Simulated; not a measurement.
# blue phosphorene 3 layers, AA': dipole of the cell against applied field, fitted and tested on a withheld row

System: blue phosphorene 3 layers, AA', 6 P in the cell. Cell as run: a = 3.249, b = 3.249, c = 29.560 Å, angles 90.0, 90.0, 120.0°, 6 atoms. From the study “3-layer blue phosphorene (AA') in a perpendicular field”.

Method: plane-wave DFT, PBE-D3(BJ), built-in PAW; response to a field along the normal, atoms held. The program's warnings: xc potential rough in thin density. Semilocal functionals give gaps that are too small, and excitons are not included.

Computed values, one withheld:

| applied field (V/Å) | dipole of the cell (e·Å) |
| --- | --- |
| -0.4 | -0.2301 |
| -0.3 | -0.1724 |
| -0.2 | -0.1148 |
| -0.1 | -0.0574 |
| -0.05 | -0.0287 |
| 0 | 0.0000 |
| 0.05 | 0.0287 |
| 0.1 | 0.0574 |
| 0.2 | 0.1148 |
| 0.3 | ? |
| 0.4 | 0.2301 |

Q: What dipole of the cell should the row at applied field = 0.3 V/Å hold? Fit a suitable law to the other rows.

**Law.** In a weak field the induced dipole is proportional to the field, so the points should lie on a straight line whose intercept is the permanent dipole. In symbols, p = c0 + c1 F, with dipole of the cell in e·Å.

**Fit.** Least squares on 10 rows: the means are -0.03 for F and -0.01724 for the value; the sums about the means are Sxx = 0.506 and Sxy = 0.290898. So c1 = Sxy/Sxx = 0.574897 and c0 = -0.01724 − c1 × (-0.03) = 6.9170e-6.

| applied field (V/Å) | computed | fit | computed − fit |
| --- | --- | --- | --- |
| -0.4 | -0.2301 | -0.22995 | -0.00015 |
| -0.3 | -0.1724 | -0.17246 | 0.00006 |
| -0.2 | -0.1148 | -0.11497 | 0.00017 |
| -0.1 | -0.0574 | -0.05748 | 0.00008 |
| -0.05 | -0.0287 | -0.02874 | 0.00004 |
| 0 | 0.0000 | 0.00001 | -0.00001 |
| 0.05 | 0.0287 | 0.02875 | -0.00005 |
| 0.1 | 0.0574 | 0.05750 | -0.00010 |
| 0.2 | 0.1148 | 0.11499 | -0.00019 |
| 0.4 | 0.2301 | 0.22997 | 0.00013 |

The slope, 0.575 e Å²/V, is the response of the cell; times 14.40 eV Å it is a polarisability volume α of 8.28 Å³. Over the cell's area of 9.141 Å², 4πα/A = 11.4 Å, which in a slab model is d (1 − 1/ε).

**Prediction.** At applied field = 0.3 V/Å the law predicts 0.17248 e·Å. The computed value is 0.1724 e·Å, 0.00008 below the prediction (under 0.1 % of it). The row lies between fitted rows, so this is an interpolation. The miss is smaller than the rms residual of the fit, 0.00011.

Wall times in the study that this comes from, which may hold more runs than are used here (PBE-D3(BJ), P, 6 atoms, k-mesh 18×18×1, cutoff 420 eV), all on 2 threads of AMD EPYC (Zen 3), shared host:

| run | runs | wall time |
| --- | --- | --- |
| SCF, bands and DOS | 1 | 35 s |
| SCF and bands | 10 | 35 to 43 s each |

[Hosts, paths, dates, database ids (printed as entryN), source tags and the programs' standing remarks are cut or masked in the printed files.]

[Maps of the electrostatic potential energy from the program leave out the sawtooth potential of an applied field or a dipole correction, so their vacuum need not be flat; planar profiles and work functions include it.]
